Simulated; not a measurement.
# Calculated records

```xyz
3
Lattice="3.410 0.000 0.000 -1.705 2.953 0.000 0.000 0.000 20.919" Properties=species:S:1:pos:R:3 subject="1T-MnSe2 monolayer in a perpendicular field" method="plane-wave DFT, PBE-D3(BJ), built-in PAW (and 1 further level or step)" program="unnamed code" settings_of_one_run="cutoff 420 eV, 18×18×1 k-mesh, smearing width 0.02585 eV, collinear spin, 1 layers, stack 1T-MnSe2 monolayer, starting moments -0.06 2.68 -0.06 μB" cost="4 runs, 3 min in all on 2 threads of Intel Xeon Platinum 8488C (Sapphire Rapids), shared host (the runs of this entry)" notes="The run is spin-polarised, with a total moment of 2.71 μB a cell (absolute 3.08). The program’s warnings: xc potential rough in thin density. Spin-orbit coupling is left out." gap_without_field="none" work_function_upper_face="5.04 eV" equivalent_conductor_thickness_atoms_held="5.26 Å"
Se    1.705    0.984    9.000
Mn    0.000    0.000   10.460
Se    0.000    1.969   11.919
```

[Logs are printed without paths, hosts, clocks, repeated set-up lines and the standing remarks that a program may print on its own settings, such as how far it seeks lower states.]

[Hosts, paths, dates, database ids (printed as entryN), source tags and the programs' standing remarks are cut or masked in the printed files.]

[Maps of the electrostatic potential energy from the program leave out the sawtooth potential of an applied field or a dipole correction, so their vacuum need not be flat; planar profiles and work functions include it.]
